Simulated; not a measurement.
# BeHg (built on the sites of a database entry of SrHg), mode at q = (0, -0.5, -0.5) of 76.6i cm⁻¹, pattern of space group no. 51: energy from the parent against largest atomic shift, fitted and tested on a withheld row

System: BeHg (built on the sites of a database entry of SrHg), mode at q = (0, -0.5, -0.5) of 76.6i cm⁻¹, pattern of space group no. 51, 2 Be and 2 Hg in the cell. Cell as run: a = 3.080, b = 4.356, c = 4.356 Å, angles 90.0, 90.0, 90.0°, 4 atoms. From the study “BeHg (built on the sites of a database entry of SrHg): a soft mode frozen in”.

Method: DFT PBEsol, scalar-relativistic, plane waves, PseudoDojo norm-conserving pseudopotentials. Settings shared by all rows: cutoff 1197.3 eV, Methfessel-Paxton occupations, smearing width 0.15 eV. Each path keeps the symmetry of its pattern, so a lower phase may lie along a pattern not tried. Spin-orbit coupling is left out, which can matter for the heavy elements here. The starting cell was built on a prototype and not taken from a measurement, so the phase need not exist.

The table, with one value held back:

```
largest atomic shift (Å)  energy from the parent (meV/atom)
                       0                               0.00
                    0.04                              -0.36
                    0.08                              -1.56
                    0.14                                  ?
                    0.22                              -9.30
                    0.32                             -10.44
                    0.45                               5.83
```

What energy from the parent should the row at largest atomic shift = 0.14 Å hold? Fit a suitable law to the other rows.

**Law.** Measured from the parent, where it is zero, the energy is expanded in even powers of the amplitude, as for a mode whose two signs are alike. In symbols, E = c2 u² + c4 u⁴ + c6 u⁶, with energy from the parent in meV/atom.

**Fit.** Least squares on 5 rows gives c2 = -281.546, c4 = 1976.78 and c6 = -2193.67.

```
largest atomic shift (Å)  computed      fit  computed − fit
                    0.04     -0.36   -0.445           0.085
                    0.08     -1.56   -1.722           0.162
                    0.22     -9.30   -9.245          -0.055
                    0.32    -10.44  -10.458           0.018
                    0.45      5.83    5.832          -0.002
```

The quadratic term is negative, so the parent is unstable along this mode; the fit's minimum lies at u = 0.287 Å, 11 meV/atom down.

**Prediction.** At largest atomic shift = 0.14 Å the law predicts -4.775 meV/atom. The computed value is -4.78 meV/atom, within one unit of its last digit of the prediction. The row lies between fitted rows, so this is an interpolation. The miss is of the size of the rounding of the printed values.

Wall times in the study that this comes from, which may hold more runs than are used here (PBEsol, BeHg, cutoff 1197.3 eV), all on 4 threads of Arm Neoverse V2, shared host:

| run | atoms | k-mesh | q-mesh | runs | wall time |
| --- | --- | --- | --- | --- | --- |
| SCF | 2 | 6×6×6 | – | 1 | 0.59 s |
| cell relaxation | 2 | 6×6×6 | – | 1 | 3.8 s |
| cell relaxation | 2 | 12×12×12 | – | 2 | 8.9 to 12 s each |
| DFPT phonons | 2 | 12×12×12 | – | 1 | 23 s |
| DFPT phonons | 2 | 12×12×12 | 4×4×4 | 3 | 8.1 to 8.3 min each |
| SCF | 2 | 12×12×12 | – | 2 | 2 to 2.1 s each |
| SCF | 4 | 12×8×8 | – | 7 | 8.2 to 15 s each |

[Logs are printed without paths, hosts, clocks, repeated set-up lines and the standing remarks that a program may print on its own settings, such as how far it seeks lower states.]

[Hosts, paths, dates, database ids (printed as entryN), source tags and the programs' standing remarks are cut or masked in the printed files.]
